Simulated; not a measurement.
# Vibrations at V_B-H4 in BN (F-43m)

Aim: the vibrational modes that V_B-H4 brings to BN (F-43m) at charge 0. Model: a cell of 64 host atoms with 1 B taken out and 4 H put in, relaxed beforehand.

Program: an electronic-structure code. Level of theory: plane-wave PAW DFT, r2SCAN; finite-displacement force constants among the atoms nearest to a defect, the others at rest. Results are calculated unless marked as measured.

### Step 1. Starting point

The cell holds 67 atoms: 31 B, 32 N and 4 H. Cell: a = 7.219 Å, b = 7.219 Å, c = 7.219 Å, α = 90.0°, β = 90.0°, γ = 90.0°. It derives from BN (space group F-43m). Nearest the centre at fractional (0.500, 0.500, 0.500): H65 at 0.73 Å, H66 at 0.74 Å, H64 at 0.74 Å, H67 at 0.74 Å, N31 at 1.79 Å, N46 at 1.80 Å, N8 at 1.80 Å, N53 at 1.81 Å.

Coordinates:

```xyz
67
Lattice="7.2195 0.0000 0.0000 0.0000 0.0000 -7.2195 0.0000 7.2195 0.0000" Properties=species:S:1:pos:R:3 pbc="T T T"
B     0.0030   -0.0072    0.0012
B    -0.0040    1.7941   -1.8000
B     1.8042    1.7941    0.0081
B     1.8042   -0.0141   -1.8000
N     0.8851    2.6986   -0.8810
N     0.8851    0.8750   -2.7046
N     2.7087    0.8750   -0.8810
N     2.5727    2.5625   -2.5685
B     0.0029    3.6026    0.0012
B     0.0099    5.4111   -1.8000
B     1.8042    5.4111   -0.0058
B     1.7750    3.5857   -1.7709
N     0.9054    6.3099   -0.9012
N     0.9073    4.5033   -2.7078
N     2.7120    4.5033   -0.9031
N     2.7120    6.3080   -2.7078
B     0.0029   -0.0071   -3.6085
B     0.0099    1.7941   -5.4171
B     1.7751    1.7649   -3.5917
B     1.8042   -0.0002   -5.4171
N     0.9072    2.7018   -4.5093
N     0.9053    0.8952   -6.3159
N     2.7120    0.8971   -4.5093
N     2.7119    2.7018   -6.3140
B     0.0030    3.6026   -3.6085
B    -0.0040    5.4111   -5.4171
B     1.7750    5.4402   -3.6254
B     1.7750    3.6195   -5.4462
N     0.8851    6.3302   -4.5125
N     0.8851    4.5065   -6.3361
N     2.5726    4.6426   -4.6486
N     2.7087    6.3302   -6.3361
B     3.6127   -0.0071    0.0012
B     3.5958    1.7649   -1.7709
B     5.4212    1.7941   -0.0058
B     5.4212   -0.0002   -1.8000
N     4.5134    2.7018   -0.9031
N     4.5134    0.8971   -2.7078
N     6.3200    0.8952   -0.9012
N     6.3181    2.7018   -2.7078
B     3.6127    3.6026    0.0012
B     3.6296    5.4402   -1.7709
B     5.4212    5.4111    0.0081
B     5.4503    3.6194   -1.7709
N     4.5167    6.3302   -0.8810
N     4.6527    4.6426   -2.5685
N     6.3403    4.5065   -0.8810
N     6.3403    6.3302   -2.7046
B     3.6127   -0.0072   -3.6086
B     3.6296    1.7649   -5.4462
B     5.4503    1.7649   -3.6254
B     5.4212   -0.0141   -5.4171
N     4.6527    2.5625   -4.6486
N     4.5167    0.8750   -6.3361
N     6.3403    0.8750   -4.5125
N     6.3403    2.6986   -6.3361
B     3.5958    5.4402   -5.4462
B     5.4503    5.4402   -3.5917
B     5.4503    3.5857   -5.4462
N     4.5134    6.3080   -4.5093
N     4.5134    4.5033   -6.3140
N     6.3181    4.5033   -4.5093
N     6.3200    6.3099   -6.3159
H     3.1870    3.1770   -3.1829
H     3.1871    4.0283   -4.0342
H     4.0383    4.0283   -3.1829
H     4.0383    3.1769   -4.0343
```

The cell's shortest repeat is 7.2 Å.

### Step 2. Vibrational modes, charge 0, moment 1

Displacing only the atoms next to the defect is far cheaper than the whole cell and serves for modes that stay there; each atom costs up to six self-consistent solves.

The 14 atoms nearest to the defect's starting centre are displaced in turn, the others stay at rest.

The choice cuts a shell of neighbours at 2.60 Å, so modes on the outermost atoms depend on the cut, which can also split degenerate modes.

phon.q0_M1/input.yaml

```yaml
crystal:
  lattice:
    - [7.21946078, 0.0, 0.0]
    - [0.0, 0.0, -7.21946078]
    - [0.0, 7.21946078, 0.0]
  atoms:
    - { symbol: B, position: [0.00041060269, -0.00016380005, -0.00099203028] }
    - { symbol: B, position: [-0.00055032525, 0.24933015293, 0.24850342309] }
    - { symbol: B, position: [0.24990459148, -0.00112391704, 0.24850375031] }
    - { symbol: B, position: [0.24990507268, 0.24933161358, -0.00195255677] }
    - { symbol: "N", position: [0.12260118909, 0.12202779693, 0.37379422569] }
    - { symbol: "N", position: [0.12260116507, 0.37462221081, 0.1212016492] }
    - { symbol: "N", position: [0.37519679951, 0.12202844855, 0.12120231704] }
    - { symbol: "N", position: [0.35635406473, 0.35577903438, 0.35494996177] }
    - { symbol: B, position: [0.00040858282, -0.0001632327, 0.49900921572] }
    - { symbol: B, position: [0.00137185425, 0.24933135313, 0.74951397469] }
    - { symbol: B, position: [0.24990486609, 0.00079856862, 0.74951374055] }
    - { symbol: B, position: [0.24586933592, 0.24529512839, 0.49667041853] }
    - { symbol: "N", position: [0.12540419586, 0.12482983315, 0.87401385144] }
    - { symbol: "N", position: [0.12566817083, 0.37507130053, 0.62377265052] }
    - { symbol: "N", position: [0.37564608549, 0.12509324682, 0.62377195067] }
    - { symbol: "N", position: [0.37564585862, 0.37507197687, 0.87374946607] }
    - { symbol: B, position: [0.00040856149, 0.49983635261, -0.00098873048] }
    - { symbol: B, position: [0.00137106212, 0.75034126591, 0.24850448569] }
    - { symbol: B, position: [0.24587050547, 0.49749899753, 0.24446976711] }
    - { symbol: B, position: [0.24990452468, 0.75034141945, -3.041348e-05] }
    - { symbol: "N", position: [0.12566698894, 0.6246026084, 0.37424188285] }
    - { symbol: "N", position: [0.12540359171, 0.87484310174, 0.12400049204] }
    - { symbol: "N", position: [0.37564474661, 0.62460175888, 0.12426351164] }
    - { symbol: "N", position: [0.37564393165, 0.87457922285, 0.37424169097] }
    - { symbol: B, position: [0.00041017159, 0.49983627475, 0.4990069075] }
    - { symbol: B, position: [-0.00055124838, 0.75034097707, 0.74951414393] }
    - { symbol: B, position: [0.24586802481, 0.50217647394, 0.75355085364] }
    - { symbol: B, position: [0.24586808617, 0.75437742199, 0.50134679292] }
    - { symbol: "N", position: [0.12259946607, 0.62504957872, 0.87681885177] }
    - { symbol: "N", position: [0.12259946702, 0.87764606473, 0.62422098936] }
    - { symbol: "N", position: [0.35634566852, 0.64390171742, 0.64307163666] }
    - { symbol: "N", position: [0.37519703066, 0.87764676717, 0.87681958835] }
    - { symbol: B, position: [0.50041026755, -0.00016383732, -0.00098840585] }
    - { symbol: B, position: [0.49807380252, 0.24529792006, 0.24447105611] }
    - { symbol: B, position: [0.75091604387, 0.00079717918, 0.24850403709] }
    - { symbol: B, position: [0.75091553996, 0.24933015256, -2.994316e-05] }
    - { symbol: "N", position: [0.62517754715, 0.12509245731, 0.37424159781] }
    - { symbol: "N", position: [0.62517670503, 0.37506962037, 0.12426373795] }
    - { symbol: "N", position: [0.87541825725, 0.12482830587, 0.12400022729] }
    - { symbol: "N", position: [0.87515423585, 0.37506854205, 0.37424096681] }
    - { symbol: B, position: [0.50041083546, -0.00016369414, 0.49900656975] }
    - { symbol: B, position: [0.50275101801, 0.24529583577, 0.75354906924] }
    - { symbol: B, position: [0.75091446927, -0.00112514006, 0.74951429689] }
    - { symbol: B, position: [0.75494956354, 0.24529614025, 0.50134549169] }
    - { symbol: "N", position: [0.62562426284, 0.12202679689, 0.87681806537] }
    - { symbol: "N", position: [0.64447333548, 0.35577579227, 0.6430673521] }
    - { symbol: "N", position: [0.87821782505, 0.12202756065, 0.62422083684] }
    - { symbol: "N", position: [0.87821942677, 0.37462270547, 0.87681891218] }
    - { symbol: B, position: [0.50041107038, 0.49983704963, -0.00099203378] }
    - { symbol: B, position: [0.50274758302, 0.75437460729, 0.24447023673] }
    - { symbol: B, position: [0.75494800017, 0.5021720479, 0.24447106957] }
    - { symbol: B, position: [0.7509152405, 0.75034095807, -0.00195063] }
    - { symbol: "N", position: [0.64446904527, 0.64389276015, 0.35494881955] }
    - { symbol: "N", position: [0.62562431984, 0.87764431698, 0.12120264417] }
    - { symbol: "N", position: [0.87821717735, 0.62504914998, 0.12120330903] }
    - { symbol: "N", position: [0.8782180166, 0.87764426727, 0.37379475805] }
    - { symbol: B, position: [0.49807125148, 0.75437749919, 0.75355027118] }
    - { symbol: B, position: [0.75495096289, 0.49749794819, 0.75354967447] }
    - { symbol: B, position: [0.75494932371, 0.75437508645, 0.49667099567] }
    - { symbol: "N", position: [0.62517631205, 0.6246019761, 0.87375088778] }
    - { symbol: "N", position: [0.62517560714, 0.87457895536, 0.62377344534] }
    - { symbol: "N", position: [0.87515429667, 0.6246014801, 0.62377365907] }
    - { symbol: "N", position: [0.87541735073, 0.87484256766, 0.87401472723] }
    - { symbol: H, position: [0.44144447374, 0.44087734334, 0.44006053483] }
    - { symbol: H, position: [0.44145329423, 0.55879644672, 0.55797576266] }
    - { symbol: H, position: [0.55936832241, 0.44088464309, 0.55797678756] }
    - { symbol: H, position: [0.5593670866, 0.55880464658, 0.4400518843] }
  host:
    repeats: [2, 2, 2]
    atoms:
      - { symbol: B, position: [0.0, 0.0, 0.0] }
      - { symbol: B, position: [0.0, 0.5, 0.5] }
      # ... 6 more atoms of the perfect host
basis:
  ecutwfc: 500
  xc_grid: 2
hamiltonian:
  xc: r2scan
kpoints:
  mp_grid: { grid: [1, 1, 1] }
magnetization:
  spin_polarized: true
  initial_magnetization: 1
  spin_locking: { lock_magnetization: hard }
scf:
  occupations: { method: fermi_dirac, width: 0.01 }
  max_iter: 80
output: {}
checkpoint:
  read: "../q0_M1.relax_smeared.run"
  write: "../phon.q0_M1.run"
  compress: false
  write_wavefunctions: false
  write_every: 100000
phonons:
  supercell: [1, 1, 1]
  displaced_sites: [7, 11, 26, 27, 30, 41, 45, 52, 56, 57, 63, 64, 65, 66]
```

Run with:

```bash
$ dft run input.yaml --threads 4 --pin off --max-ram 8478MiB --backend cpu --events-out ev --progress --plain --runs-dir out
```

Numbers of over 12 decimals in the logs are rounded to 6 here.

What it wrote:

```text
[... repeated set-up lines and file paths are left out, and long positions are rounded to six places ...]
Warning: the atoms were moved onto the symmetric positions of the space group found under crystal.symmetry.tolerance 1.0e-5 (fractional; [...]
Warning: at least one further symmetry operation maps every atom of the structure, as the run holds it, onto an atom to within 1.16e-5 (fractional), and is not used: to satisfy it, and what else the atoms miss by up to 2.00e-5, twice [...]
Warning: basis.xc_grid 2: finite-displacement phonons take 5 at the least, and a number is run as typed, so the frequencies can be off [figures from the program's tests cut]
Warning: This run holds its total moment fixed (magnetization.spin_locking.lock_magnetization: hard) and mixes its density by anderson or broyden (scf.mixing.algorithm, typed or taken by auto). [...]
Warning: checkpoint.read: the run can stay near the saved state's solution: 9 site(s) moved relative to the saved geometry (max |Δs| = 4.325e-6 fractional); [...]
Engine: dft, x86_64-unknown-linux-gnu
Pseudopotentials: kind: paw
Pseudopotential: B, paw, valence charge 3, recommended cutoff 500 eV (meta_gga), B.paw
Pseudopotential: N, paw, valence charge 5, recommended cutoff 500 eV (meta_gga), N.paw
Pseudopotential: H, paw, valence charge 1, recommended cutoff 500 eV (meta_gga), H.paw
Functional definition: r2SCAN
  parameter k0 = 0.174
  parameter k1 = 0.065
  parameter a1 = 4.9479
  exchange = r2scan_x(k0 = k0, k1 = k1, a1 = a1)
  correlation = r2scan_c
Crystal: 67 atoms, lattice volume = 376.283 Å³
Basis set: ecut = 500 eV, 9627 PW (Γ), exchange–correlation on 108×108×108 points (8 copies of the dense FFT grid, shifted against one another)
Bands: 196, of which v1, the nominal top of the filled ones, is band 129 counted from 1 (128 counted from 0)
Symmetry: 2 space group operations
k-points: 1
Non-local potential: B, projectors of the file, l = 0: 2, l = 1: 2, l = 2: 1
Non-local potential: N, projectors of the file, l = 0: 2, l = 1: 2, l = 2: 1
Non-local potential: H, projectors of the file, l = 0: 2, l = 1: 1
PAW form: soft (Blöchl's): semilocal exchange-correlation on the pseudo side does not see the compensation charge
PAW frozen core: B, regenerated for the run's functional (the file was generated under x = pbe(κ = 0.804, μ = 0.219515), c = pbe(β = 0.066725))
PAW frozen core: N, regenerated for the run's functional (the file was generated under x = pbe(κ = 0.804, μ = 0.219515), c = pbe(β = 0.066725))
PAW one-centre angular grid: B, 302 points (default); XC on 160 Gauss nodes
PAW one-centre angular grid: N, 302 points (default); XC on 160 Gauss nodes
PAW one-centre angular grid: H, 302 points (default); XC on 160 Gauss nodes
Initial density: read from a saved state, or passed on in memory by an earlier SCF of this step, an earlier step, the calling program or the single point that the run made first, carried with its atoms to this geometry
Starting moments: Σ|m| = 1 μB on 67 of 67 sites; this step starts from the density that it was given
Initial wavefunctions: pseudopotential atomic-orbital guess
Functional: x = r2scan, c = r2scan; τ floored in thin density (d = 2e-4 eV/Å³)
iter 1 solved again at ethr=6.62e-9 eV; its pass at ethr=3.10e-3 eV (dr2=1.70e-5 eV) is discarded
SCF iter   1: F=—  HF=-17304.769239 eV  |F-HF|=—  |Δ(HF+E_count)|=         —  Δρ=6.49e-7 (↑6.49e-7 ↓6.31e-7)  dr2=1.70e-9  dr2_τ=6.19e-9  dr2_m=7.65e-10  M=1.000 μB ∫|m|=1.129 μB  β_m=1.20  ethr=6.62e-9  ⟨swp⟩=11.0  Hψ=3543  notcnv=0
preconditioner: auto → Resta (q_TF=auto, 2.560 Å⁻¹)  ε∞=3.6  [insulator: Δε(μ)=0.998 eV  Ē_g=19.191 eV  σ=0.010 eV  W_gap=1.00  n_scr=92 (ndim 8)  ℏωp=30.7 eV  f_vac=0.000  D(μ)=0.00/eV (n_scr^D=0)  ε∞_Penn≈3.6]
[...]
SCF 50 converged in 5 iterations: F = -17304.769118 eV  dr2 = 3.37e-12
[...]
SCF 51 converged in 10 iterations: F = -17304.769118 eV  dr2 = 1.81e-12
[...]
SCF 52 converged in 5 iterations: F = -17304.769117 eV  dr2 = 3.31e-12
SCF converged after 2 iterations
Stability not checked: this state was not tested for a lower state beside it, because the mixer in use, unlike msr1, does not test its closes by its own steps (another_mixer; see scf.mixing.algorithm and scf.lower_state_search)
Magnetization: 1.0000 μB (129.0000 up, 128.0000 down)
Absolute magnetization: 1.1302 μB (∫|ρ↑−ρ↓|, with the PAW one-centre terms)
Spin contamination: 0.0024 ħ² per cell (⟨S²⟩ above its minimum at these occupations)
Per-site moments (μB) at R_I (Å): [(2.6789935219014775e-6, 0.644722), (0.000404577, 0.641387), (0.000404565, 0.641389), [... 64 left out ...]
Free energy (F): -17304.769226 eV
Harris-Foulkes:  -17304.769226 eV  (|F-HF|=3.64e-12)
Internal energy: -17304.769226 eV  (E = F + TS)
E sigma→0 (E₀):  -17304.769226 eV
Fermi energy:    15.584367 (↑ 15.585536, ↓ 13.547667) eV
--- Per-component energies (eV) ---
  E_band       = 696.222121
  E_kinetic    = 6013.505478
  E_local      = -5734.799857  (includes V_loc(G=0)·N_el)
  E_nonlocal   = 1789.107202
  E_hartree    = 1632.393273
  E_xc         = -2970.302680
  E_vxc        = -4115.202915  (∫ρ·V_xc dr)
  E_paw        = -6630.415557  (= ΣΔE_a)
  E_vpaw       = -746.841329  (= ΣTr[D̂ρ^β])
  E_aug_tail   = -0.001234  (compensation charges beyond the density's cutoff)
  E_vtau       = 225.668238  (kinetic-family band-sum trace: ∫τ·v_τ [+ j·A + Jᵃ·Aᵃ] dr)
  E_ewald      = -11402.738081
  E_core_change = -1.517771  (= ΣΔE_core)
  E_smearing   = -0.000000  (= −TS)
  E_closure    = -0.000000  (closes the sum)
  Σ components = -17304.769226   (vs F -17304.769226, Δ=0.00e0)
--- Forces (eV/Å), atoms counted from 1 ---
  atom   1  B      0.00005553    -0.00011023     0.00005553
  atom   2  B     -0.00009721    -0.00024296     0.00004391
  [... 5 atoms left out ...]
  atom   8  N      0.00015663     0.00000968    -0.00020672
  [... 18 atoms left out ...]
  atom  27  B     -0.00018770    -0.00004125     0.00045184
  [... 3 atoms left out ...]
  atom  31  N      0.00031934    -0.00022800     0.00031934
  [... 14 atoms left out ...]
  atom  46  N     -0.00011614    -0.00017658    -0.00011614
  [... 6 atoms left out ...]
  atom  53  N     -0.00020672     0.00000968     0.00015663
  [... 3 atoms left out ...]
  atom  57  B      0.00045184    -0.00004125    -0.00018770
  [... 6 atoms left out ...]
  atom  64  H     -0.00020546    -0.00029942     0.00034541
  atom  65  H     -0.00055653     0.00043192    -0.00055653
  atom  66  H      0.00050739     0.00042803     0.00050739
  atom  67  H      0.00034541    -0.00029942    -0.00020546
  max |Σ_I F_I| component: 6.81e-3 eV/Å
--- Band table (eV) ---
  k-point 0 ↑: bands = ["-10.4935", "-8.6357", "-8.4844", "-8.4844", [... 188 left out ...] "24.6320", "24.7567", "24.7567", "24.8776"]
  k-point 0 ↓: bands = ["-10.4333", "-8.4447", "-8.4275", "-8.4275", [... 188 left out ...] "24.6907", "24.7709", "24.7709", "24.8805"]
--- Phonons: 50 displaced members + reference (amplitude 0.0025 Å, Σ member SCF iterations 382) ---
  symmetry images taken by strict's conditions (phonons.symmetry_images: auto; settled by no image being taken that strict refuses)
  force constants formed among 14 of 67 sites (N 7, B 11, B 26, B 27, N 30, B 41, N 45, N 52, B 56, B 57, H 63, H 64, H 65, H 66); the other 53 at rest. The modes move the named sites alone.
  the frequencies, the zero-point energy and the sums are of the block with the acoustic sum rule laid on its rows. Row sums over every site: 6.0e-2 eV/Å² at the most
  transpose residual: 3.2e-3 eV/Å²
  largest component of a force at the reference: 6.0e-4 eV/Å on a named site, 7.3e-4 eV/Å on a site at rest
  frequencies among the named sites at Γ of the cell (cm⁻¹): 563.81 577.56 592.72 623.52 624.78 643.50 713.80 724.32 777.33 816.20 825.57 831.04 832.83 853.47 870.27 872.06 886.01 913.03 929.98 940.77 952.02 967.35 975.69 988.08 1012.29 1026.12 1053.23 [...]
  unstable modes among the named sites: 0
  frequencies as built, with no sum rule (cm⁻¹): 563.97 577.86 593.05 623.33 624.18 642.67 713.23 724.09 776.99 816.16 825.28 830.72 832.81 853.55 870.12 872.03 886.04 913.03 930.02 940.81 952.07 967.38 975.75 988.05 1012.24 1025.94 1052.92 1082.17 1090.01 [...]
  zero-point energy: 2.916898 eV/cell   skipped modes (ω ≤ 0): 0
  not written: the harmonic force-constant file, the file of eigenvectors (these modes' are written with the force constants), the density of states and the dispersion, which are of every site
```

It took 2.4 min on 4 threads of AMD EPYC 9R45, shared host; peak memory 1.1 GiB; 9.2 min of CPU time.

Frequencies (cm⁻¹): 564, 578, 593, 624, 625, 644, 714, 724, 777, 816, 826, 831, 833, 853, 870, 872, 886, 913, 930, 941, 952, 967, 976, 988, 1012, 1026, 1053, 1082, 1090, 1103, 1248, 1249, 1249, 1348, 1349, 1350, 1564, 1564, 2342, 2346, 2349, 3432.

The highest modes, neighbours within 0.3 cm⁻¹ together, with the atoms that hold the largest share of the mass-weighted motion:

| mode (cm⁻¹) | modes | mostly on | share |
| --- | --- | --- | --- |
| 3432 | 1 | 4 H atoms | 0.97 |
| 2349 | 1 | 3 H atoms | 0.90 |
| 2346 | 1 | 4 H atoms | 0.93 |
| 2342 | 1 | 3 H atoms | 0.91 |
| 1564 | 2 | 4 H atoms | 0.97 |
| 1350 | 1 | 4 H atoms | 0.82 |
| 1349 | 1 | 4 H atoms | 0.81 |
| 1348 | 1 | 4 H atoms | 0.82 |
| 1249 | 1 | 4 H atoms | 0.85 |
| 1248 | 2 | 4 H atoms | 0.85 |

Displacements in the mode at 3432 cm⁻¹, the longest set to 1:

| atom | x | y | z |
| --- | --- | --- | --- |
| H64 | -0.58 | -0.58 | 0.58 |
| H67 | 0.58 | -0.58 | -0.58 |
| H65 | -0.58 | 0.58 | -0.58 |
| H66 | 0.58 | 0.58 | 0.58 |
| N53 | -0.03 | 0.03 | 0.03 |
| N8 | 0.03 | 0.03 | -0.03 |
| N46 | -0.03 | -0.03 | -0.03 |
| N31 | 0.03 | -0.03 | 0.03 |

The same force constants with one atom's mass changed (harmonic; one of equivalent atoms and modes; a selection: the three modes with most weight on each atom were tried, and rows pass where the shift fits the atom's share).

| atom | mass (u) | new mass (u) | mode (cm⁻¹) | with the new mass (cm⁻¹) | old over new |
| --- | --- | --- | --- | --- | --- |
| H65 | 1.008 | 2.014 | 2349 | 1832 | 1.282 |
| H65 | 1.008 | 3.016 | 2349 | 1623 | 1.447 |

### Step 3. Outcome

```yaml
atoms_displaced: 14
highest_modes: 3432, 2349, 2346, 2342 cm⁻¹
highest_mode_lies_on: 4 H atoms, share 0.97
```

The highest mode among the displaced atoms lies at 3432 cm⁻¹, with a share of 0.97 on 4 H atoms. More than 3 % above the host's highest zone-centre mode (1274 cm⁻¹, from a linear-response run of the host's unit cell, which may be at another functional or a lower cutoff, so it is good to some per cent) lie 3432 cm⁻¹ (4 H atoms), 2349 cm⁻¹ (3 H atoms), 2346 cm⁻¹ (4 H atoms), 2342 cm⁻¹ (3 H atoms), 1564 cm⁻¹ (2 modes, 4 H atoms), 1350 cm⁻¹ (4 H atoms) and 2 more. A mode above the host's spectrum can't spread into the crystal, and holding atoms can only lower the highest mode, so that one is local unless the host has higher modes off the zone centre. In the relaxed cell the nearest neighbours of H64 are N8 at 1.06 Å, H65 at 1.20 Å and H66 at 1.20 Å. Deuterium moves the 2349 cm⁻¹ mode to 1832 cm⁻¹, a ratio of 1.282 against √2 = 1.414 for a hydrogen on a fixed wall. These values are harmonic: anharmonicity lowers a free stretch of hydrogen by some per cent, and for hydrogen in a short hydrogen bond or a bridge it is much larger. Limits: harmonic modes at zero temperature, the far atoms held, one cell of 67 atoms sampled at the zone centre, and r2SCAN's own bond lengths, which move frequencies by a few per cent. The run warns that the grid of the exchange–correlation energy is coarse for finite displacements.

[Logs are printed without paths, hosts, clocks, repeated set-up lines and the standing remarks that a program may print on its own settings, such as how far it seeks lower states.]

[Hosts, paths, dates, database ids (printed as entryN), source tags and the programs' standing remarks are cut or masked in the printed files.]

[For some hosts the program warned that the k-mesh of the response run may be too coarse for force constants and the static dielectric constant; such warnings are not shown here.]
